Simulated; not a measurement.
System: SiSO (1T monolayer (Janus)).

The cell holds 3 atoms: 1 Si, 1 O and 1 S. Cell: a = 2.982 Å, b = 2.982 Å, c = 27.700 Å, α = 90.0°, β = 90.0°, γ = 120.0°. Vacuum lies along c.

```xyz
3
Lattice="2.9816 0.0000 0.0000 -1.4908 2.5822 0.0000 0.0000 0.0000 27.7000" Properties=species:S:1:pos:R:3
Si    0.0000    0.0000   14.1028
O     0.0000    1.7214   14.9692
S     1.4908    0.8607   12.7308
```

The structure was relaxed with PBEsol. The runs that relaxed it are not among those shown.

Gaps computed with an electronic-structure code without a self-energy: PBEsol 1.19 eV, PBEsol+SOC 1.15 eV, r2SCAN 1.76 eV, HSE06 2.30 eV and PBE0 3.03 eV.

Q: Estimate the G0W0@PBEsol gap with 6×6×1 mesh, 413 empty bands, screening to 90 eV, PAW set soft_1 files.

About 3.07 eV: on its mesh the run moves the gap from 1.18 eV by +1.89 eV. Among the scalar-relativistic levels given, PBE0 is nearest (−0.04 eV). Spin-orbit coupling is not in that value; its −0.03 eV at the PBEsol level would bring it to about 3.03 eV. Bands and cutoff are finite, so the gap is not at the basis limit. The miss can reach some tenths of an eV and take either sign; the mesh is an error of its own. The mesh in the plane is coarse for a sheet; gap and any exciton binding can still move on denser ones.

Wall times in the study that this comes from, which may hold more runs than are used here (SiSO, 3 atoms), all on 4 threads of Arm Neoverse V1, shared host:

| run | level | k-mesh | cutoff | empty bands | screening cutoff | frequencies | wall time |
| --- | --- | --- | --- | --- | --- | --- | --- |
| SCF and bands | PBEsol | 9×9×1 | 420 eV | – | – | – | 3.8 s |
| G0W0 | PBEsol | 6×6×1 | 420 eV | 413 | 90 eV | contour deformation | 2.1 min |
| SCF and bands | HSE06 | 6×6×1 | 420 eV | – | – | – | 35 s |
| SCF and bands | PBEsol, spin-orbit | 9×9×1 | 420 eV | – | – | – | 15 s |
| SCF and bands | r2SCAN | 9×9×1 | 500 eV | – | – | – | 5.6 s |
| SCF and bands | PBE0 | 6×6×1 | 420 eV | – | – | – | 38 s |

[Paths, hosts, dates, memory and timing lines, banners, echoed tables and standing remarks are left out of the program output.]

[Logs are printed without paths, hosts, clocks, repeated set-up lines and the standing remarks that a program may print on its own settings, such as how far it seeks lower states.]

[Runs of the session that timed out or met a known fault of the program may be left out.]

[Cells called generated may have been cut or substituted from an entry of the Crystallography Open Database or the Materials Project.]

[Hosts, paths, dates, database ids (printed as entryN), source tags and the programs' standing remarks are cut or masked in the printed files.]
